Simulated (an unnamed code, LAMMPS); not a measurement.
# 59Ga2O3-41Li2O (mol %) with crystalline order left by the classical run (134 atoms): a short ab initio trajectory, part 2 of 2

Aim: follow 59Ga2O3-41Li2O (mol %) with crystalline order left by the classical run (134 atoms) for a short time with forces from DFT, then look at structure and electrons in the last frame.

unnamed code; Kohn-Sham DFT, RPBE, PAW (set soft_2), plane waves.

The cell: 38 Ga, 26 Li and 70 O. The quench rate of 10 K/ps far exceeds what a furnace or splat quench reaches. The network of bonds at the start is that of the classical potential that made the cell. The Brillouin zone is sampled at Γ only, in a cell whose shortest periodic width is 11 Å.

So far. Step 4 (Dynamics started at 900 K): Over the second half of 130 fs the temperature averages 538 K with swings of 39 K r.m.s. The conserved energy stays within 0.12 meV/atom, peak to peak. From first frame to last Li has the largest mean square displacement, 0.18 Å² at the end; the farthest move is 0.97 Å. The mean temperature of 538 K lies well off the 900 K of the input: without a thermostat, part of the starting kinetic energy flows into potential energy (about half from a start near a minimum).

## (6) Single point at the last frame

The last frame is solved once more, with the analyses that the dynamics left out.

input.yaml reads:

```yaml
crystal:
  lattice:
    - [10.79119, 0.0, 0.0]
    - [0.0, 10.79119, 0.0]
    - [0.0, 0.0, 10.79119]
  atoms:
    - { symbol: Ga, position: [0.59315, 0.74723, 0.99855] }
    - { symbol: Ga, position: [0.4352, 0.77952, 0.52527] }
    - { symbol: Ga, position: [0.91889, 0.07031, 0.08854] }
    - { symbol: Ga, position: [0.80349, 0.07267, 0.62882] }
    - { symbol: Ga, position: [0.03953, 0.61979, 0.68077] }
    - { symbol: Ga, position: [0.7056, 0.20475, 0.87925] }
    - { symbol: Ga, position: [0.51401, 0.10965, 0.65972] }
    - { symbol: Ga, position: [0.51017, 0.60643, 0.30554] }
    - { symbol: Ga, position: [0.96686, 0.79982, 0.06931] }
    - { symbol: Ga, position: [0.09743, 0.46058, 0.45054] }
    - { symbol: Ga, position: [0.57938, 0.45205, 0.8378] }
    - { symbol: Ga, position: [0.25221, 0.12845, 0.7241] }
    - { symbol: Ga, position: [0.60182, 0.00039, 0.44525] }
    - { symbol: Ga, position: [0.0846, 0.93938, 0.79846] }
    - { symbol: Ga, position: [0.09462, 0.28992, 0.03266] }
    - { symbol: Ga, position: [0.2294, 0.71491, 0.85092] }
    - { symbol: Ga, position: [0.24463, 0.72241, 0.10791] }
    - { symbol: Ga, position: [0.72257, 0.89369, 0.17967] }
    - { symbol: Ga, position: [0.58019, 0.36609, 0.12196] }
    - { symbol: Ga, position: [0.85129, 0.40898, 0.76127] }
    - { symbol: Ga, position: [0.70136, 0.74159, 0.43894] }
    - { symbol: Ga, position: [0.76787, 0.61816, 0.16096] }
    - { symbol: Ga, position: [0.14921, 0.38816, 0.70241] }
    - { symbol: Ga, position: [0.22475, 0.01943, 0.01538] }
    - { symbol: Ga, position: [0.90292, 0.84073, 0.62379] }
    - { symbol: Ga, position: [0.24735, 0.66903, 0.36842] }
    - { symbol: Ga, position: [0.9106, 0.3556, 0.28571] }
    - { symbol: Ga, position: [0.06547, 0.03639, 0.52467] }
    - { symbol: Ga, position: [0.45609, 0.23136, 0.38031] }
    - { symbol: Ga, position: [0.74831, 0.64115, 0.74019] }
    - { symbol: Ga, position: [0.41252, 0.88371, 0.26586] }
    - { symbol: Ga, position: [0.40142, 0.3384, 0.6443] }
    [... 96 atom lines left out ...]
    - { symbol: O, position: [0.70697, 0.47686, 0.66867] }
    - { symbol: O, position: [0.66273, 0.56398, 0.40829] }
    - { symbol: O, position: [0.59792, 0.25394, 0.27514] }
    - { symbol: O, position: [0.38173, 0.70974, 0.23647] }
    - { symbol: O, position: [0.62066, 0.61709, 0.8658] }
    - { symbol: O, position: [0.53331, 0.87034, 0.87789] }
kpoints:
  mp_grid: { grid: [1, 1, 1] }
hamiltonian:
  xc: rpbe
scf:
  occupations: { method: fixed }
output:
  forces: true
  stress: true
  populations: intrinsic
  dos:
    method: { smearing: { sigma: 0.15 } }
    de: 0.1
    projected: { site_lists: { Ga: [Ga], Li: [Li], O: [O] } }
  eigenvalues: true
  write_density: true
  write_potential: true
  volumetric_format: npy
```

Started as:

```sh
$ dft run input.yaml --threads 4 --pin off --max-ram 8192MiB --backend cpu --events-out ev --progress --plain --runs-dir out
```

It took 56 s on 4 threads of Arm Neoverse V1, shared host; peak memory 2.2 GiB.

The run gave:

```
free energy                                      : -189203.0657 eV
free energy per atom                             : -1411.9632 eV/atom
SCF cycles                                       : 10
pressure                                         : 9.673 GPa
r.m.s. force component                           : 0.7304 eV/Å
longest force                                    : 3.001 eV/Å
Fermi energy                                     : 8.532 eV
gap (highest filled to lowest empty level) : 1.641 eV
```

Neighbours are counted within 2.50 Å (O-Ga), 2.58 Å (O-Li), the cutoffs taken from the dynamics.

Length of the force by element and coordination:

```csv
element,coordination,atoms,mean length of the force (eV/Å),spread,least,most
Ga,all,38,1.42,0.595,0.438,3.00
Ga,4,1,2.12,0,2.12,2.12
Ga,5,10,1.51,0.738,0.759,3.00
Ga,6,27,1.36,0.522,0.438,2.47
Li,all,26,0.651,0.256,0.235,1.33
Li,4,3,0.454,0.204,0.266,0.737
Li,5,6,0.892,0.192,0.501,1.08
Li,6,17,0.602,0.224,0.235,1.33
O,all,70,1.16,0.5,0.232,2.55
O,3,1,0.496,0,0.496,0.496
O,4,13,1.08,0.452,0.346,1.96
O,5,31,1.31,0.522,0.469,2.55
O,6,25,1.05,0.441,0.232,1.97
```

Intrinsic-atomic-orbital charges by element and coordination:

```csv
element,coordination,atoms,mean charge (e),spread,least,most
Ga,all,38,0.934,0.0421,0.809,1.01
Ga,4,1,0.968,0,0.968,0.968
Ga,5,10,0.933,0.0482,0.833,0.996
Ga,6,27,0.933,0.0398,0.809,1.01
Li,all,26,0.815,0.0111,0.797,0.846
Li,4,3,0.825,0.0092,0.812,0.833
Li,5,6,0.817,0.0136,0.803,0.846
Li,6,17,0.813,0.0093,0.797,0.829
O,all,70,-0.810,0.0951,-1.14,-0.682
O,3,1,-0.741,0,-0.741,-0.741
O,4,13,-0.750,0.0328,-0.795,-0.682
O,5,31,-0.786,0.0701,-0.980,-0.69
O,6,25,-0.873,0.110,-1.14,-0.735
```

Density of states as counts of states in windows of 1 eV (from the Fermi level), total and the larger projections:

```csv
from (eV),to (eV),total,O p,Ga p,Ga s,Ga d
-14,-13,288.1,3.7,1.3,0.4,277.5
-13,-12,41.8,0.6,0.3,0.1,37.1
-12,-9,0.0,0.0,0.0,0.0,0.0
-9,-8,0.2,0.1,0.0,0.1,0.0
-8,-7,18.7,11.1,0.8,5.6,0.4
-7,-6,34.2,21.1,2.3,8.3,0.6
-6,-5,40.2,27.4,5.7,4.2,0.5
-5,-4,48.4,36.6,7.0,1.8,0.7
-4,-3,63.4,52.2,6.8,0.9,0.8
-3,-2,82.7,73.9,4.2,0.6,1.1
-2,-1,91.0,85.5,1.7,0.4,1.2
-1,0,40.0,38.2,0.4,0.1,0.3
0,1,1.2,1.1,0.0,0.0,0.0
1,2,2.0,0.3,0.1,0.7,0.0
2,3,0.0,0.0,0.0,0.0,0.0
3,4,11.1,3.4,1.5,4.0,0.0
4,5,22.9,6.7,3.7,9.2,0.0
```

With fixed occupations the program's Fermi level is the highest filled level; weight inside the gap is the broadening of levels at its edges.

Between -26 and -14 eV lie 190 more states.

The stored curve holds about 940 of the 992 electrons; the rest, give or take the few that broadening carries across the Fermi level, lie in deeper levels below its range.

The levels nearest the highest filled one (over half full), pooled over k-points and spins:

```csv
level less the highest filled one (eV),occupation
-0.533,2
-0.498,2
-0.386,2
-0.191,2
-0.0831,2
0,2
1.64,0
3.46,0
3.62,0
3.65,0
3.66,0
3.89,0
```

Valence density in the ac plane at fractional y = 0.110, with atoms of Ga and Li and O within 0.2 Å of it. It is the smooth field of the valence electrons, not physical close to the nuclei.

Values in e/Å³, 13 rows by 16 columns, each cell a mean:
```
 0  0  1  0  0  0  0  0  0  0  0  0  0  1  1  0
 0  3  5  1  0  0  2  1  0  0  0  0  0  0  0  0
 0  1  1  1  1  1  5  2  0  0  1  1  0  0  0  0
 0  0  0  5 12  1  1  1  4  0  0  0  0  0  0  0
 0  0  0  1  1  0  0  3 20  1  0  0  3  3  0  0
 0  0  0  0  0  1  1  0  1  1  4  2  1  1  1  0
 0  0  0  0  0  0  0  0  0  0  2  1  0  1  5  2
 0  0  1  1  0  0  0  0  0  0  0  0  0  0  2  1
 0  0  1  1  0  0  1  1  0  0  0  0  0  0  0  0
 0  0  0  0  3  1  0  0  0  0  0  0  0  0  0  0
 0  1  0  0  2  1  0  0  3  1  0  0  0  0  1  0
 1  5  2  0  0  1  2  0  1  0  0  0  0  0  3  2
 0  1  1  0  0  2  5  1  0  0  0  0  0  0  1  1
```
Columns run along a (10.8 Å), rows up along c (10.8 Å). Atoms in or near the plane, at fractional coordinates: Ga at (0.51, 0.66), Ga at (0.25, 0.72), Li at (0.29, 0.23), Li at (0.54, 0.17), O at (0.13, 0.87), O at (0.40, 0.82), O at (0.10, 0.10), O at (0.90, 0.47), O at (0.38, 0.04).

Electrostatic potential energy in the ac plane at fractional y = 0.110, with atoms of Ga and Li and O within 0.2 Å of it. With pseudopotentials it is smooth inside the atoms' cores, unlike the true potential.

Ten even steps from '_' (-28 eV) to '@' (13 eV), each cell a mean:
```
@@@@@@@@@@%%%%%%%%@@@@%%%%@@@@%%####%%@@@@@@@@@@@@@@##%%@@@@
@@@@@@**++%%@@@@@@@@@@@@@@@@@@%%####%%%%%%%%%%@@@@@@##%%@@@@
@@@@++____::%%@@@@@@@@%%##%%@@@@%%%%%%%%####%%%%@@@@@@@@@@@@
##%%==____::%%@@@@@@##..__::%%@@@@@@@@%%####%%@@@@@@@@@@%%##
**##%%**++##**++**##**____..##@@@@@@@@%%====%%@@@@@@@@%%##**
##%%@@@@%%**==----==##++--++%%##%%%%@@@@****%%@@@@@@@@%%%%##
%%@@@@@@%%++--------**%%%%##======**%%@@@@@@%%######%%@@%%%%
@@@@@@@@@@##==----==##%%%%++------==##@@@@%%**==--==##%%@@@@
@@@@@@@@@@%%##****%%@@@@%%++------==##@@@@%%==------++%%@@@@
%%%%%%%%@@@@@@@@@@@@@@%%%%##++====**##====**++----==**%%@@@@
##**++**%%@@@@@@@@@@@@%%@@@@%%##%%%%==____--##****##%%%%@@@@
##++++**%%@@@@@@@@@@@@@@@@@@@@@@@@%%**....**@@@@@@##::..==%%
%%####%%@@@@@@@@@@@@@@@@@@@@@@@@%%%%%%%%%%@@@@@@@@**____..%%
@@@@@@@@@@@@@@@@@@@@@@@@@@@@@@@@%%%%%%%%@@@@@@%%%%%%==--**@@
@@@@@@@@##++%%@@@@@@@@@@%%##%%@@@@@@@@@@@@@@%%****%%@@@@@@@@
@@@@@@@@##**%%@@@@@@@@@@##==**@@@@@@@@@@@@@@%%**##@@@@@@@@@@
##**##@@@@@@@@@@%%%%@@@@%%##%%@@@@@@@@@@@@@@@@@@@@@@@@@@@@@@
##**##@@@@@@@@**----##@@@@@@@@@@@@@@@@@@@@@@@@@@@@@@@@@@@@@@
%%%%@@@@@@@@%%==__..++%%@@@@%%**++##%%@@@@%%%%@@@@@@@@@@@@@@
@@@@%%%%@@@@@@##++++%%@@@@@@##--..--##%%%%####%%@@@@%%##%%%%
%%++..__--@@@@@@%%@@@@@@@@@@%%==::==##@@@@%%%%@@@@##++====**
##==____..%%@@%%@@@@##==++%%@@%%##%%@@@@@@@@@@@@@@**==----==
%%##==--**%%####%%%%..____++@@@@@@@@@@@@@@@@@@@@@@##==----++
@@@@@@@@@@%%####%%%%--__..##@@@@@@@@@@@@@@@@@@@@@@@@##****%%
```
Columns run along a (10.8 Å; values clipped at the 3rd and 97th percentile), rows up along c (10.8 Å). Atoms in or near the plane, at fractional coordinates: Ga at (0.51, 0.66), Ga at (0.25, 0.72), Li at (0.29, 0.23), Li at (0.54, 0.17), O at (0.13, 0.87), O at (0.40, 0.82), O at (0.10, 0.10), O at (0.90, 0.47), O at (0.38, 0.04).

Mean intrinsic-atomic-orbital charges: Ga +0.93, Li +0.81, O -0.81 e.

Local excerpt of 17 atoms (numbers count through the whole input) about O76, which has 4 bonded neighbours where the commonest count for O is 5; x, y, z are measured from there.

```csv
atom,x,y,z,distance (Å),bonds,intrinsic-atomic-orbital charge (e),Fx,Fy,Fz (eV/Å)
O76,0.00,0.00,0.00,0.00,4,-0.79,-0.20,-0.77,0.13
Ga9,0.16,-1.35,-1.29,1.88,5,0.98,-0.64,-0.23,-0.55
Ga3,-0.36,1.56,-1.08,1.94,6,0.94,0.44,0.19,-0.72
Li61,1.72,-0.24,1.15,2.08,6,0.80,0.00,0.42,0.16
Li41,-1.00,0.14,2.22,2.44,6,0.82,0.22,0.42,-0.46
Ga18,-2.48,-0.34,-0.10,2.50,5,0.93,0.11,0.50,0.56
O127,0.01,0.06,-2.69,2.69,4,-0.69,0.64,-0.51,-0.57
O104,1.55,2.05,-0.90,2.73,5,-0.75,0.74,1.02,-0.51
O112,-1.74,-1.83,1.05,2.74,5,-0.73,-0.36,-0.26,-0.15
O115,-2.19,1.01,-1.47,2.82,5,-0.76,-0.55,-1.29,-0.24
Li39,1.02,2.54,0.99,2.91,4,0.81,0.34,-0.40,0.52
O106,1.90,-2.12,0.64,2.92,5,-0.81,-1.12,-1.21,-0.40
O74,-0.75,2.91,0.21,3.02,5,-0.98,0.23,0.15,0.63
O79,-1.95,-1.74,-1.69,3.11,5,-0.70,-1.04,1.90,-0.28
O116,-2.67,1.04,1.24,3.12,6,-0.91,-0.05,-0.74,-0.22
Li48,0.34,-2.30,2.17,3.18,6,0.81,-0.19,-0.06,0.12
O81,0.55,-0.65,3.10,3.22,6,-0.96,0.35,0.52,0.82
```

The column of bonds counts only the pairs O-Ga within 2.50 Å, O-Li within 2.58 Å; other neighbours, such as metal atoms beside each other in a compound, aren't counted, and periodic images can show an atom twice.

## (7) What came out

| Property | Result |
| --- | --- |
| mean temperature, second half | 537.7 K |
| temperature swing, second half | 38.88 K |
| slope of the conserved energy against time, by least squares | 0.031 meV/atom/ps |
| free energy per atom | -1411.9632 eV/atom |
| pressure | 9.673 GPa |
| r.m.s. force component | 0.7304 eV/Å |
| gap (highest filled to lowest empty level) | 1.641 eV |
| wall time of the 3 DFT runs | 39 min |

In words: Over the second half of 130 fs the temperature averages 538 K with swings of 39 K r.m.s. The conserved energy stays within 0.12 meV/atom, peak to peak. The mean temperature of 538 K lies well off the 900 K of the input: without a thermostat, part of the starting kinetic energy flows into potential energy (about half from a start near a minimum). The count of bonds goes from 363 in the first frame to 360 in the last, by one set of cutoffs: 19 pairs passed out of them and 16 came within. The run spans 0.13 ps, too short for its means to be equilibrium values. Counting bonds as in the table, 71 % of Ga atoms have 6, 65 % of Li atoms have 6 and 44 % of O atoms have 5 bonded neighbours. 16 % of the oxygens bridge two formers (Ga) and 4 % are non-bridging; 51 % join three; 24 % join four; 4 % join five.

Between filled and empty levels lie 1.64 eV (at Γ alone); a semilocal functional tends to put such gaps too low. In a disordered cell it changes from sample to sample, and tail or defect levels can set it.

**Limits.** The network of bonds at the start is that of the classical potential that made the cell; in DFT 19 of its 363 bonded pairs passed out of the cutoffs and 16 came within them. The stress is far from hydrostatic: its diagonal is 9.2, 15.9, 3.8 GPa, compression counted positive. The pressure of 9.7 GPa is that of one thermal frame at a volume set beforehand, without the kinetic term.

[Logs are printed without paths, hosts, clocks, repeated set-up lines and the standing remarks that a program may print on its own settings, such as how far it seeks lower states.]

[Hosts, paths, dates, database ids (printed as entryN), source tags and the programs' standing remarks are cut or masked in the printed files.]
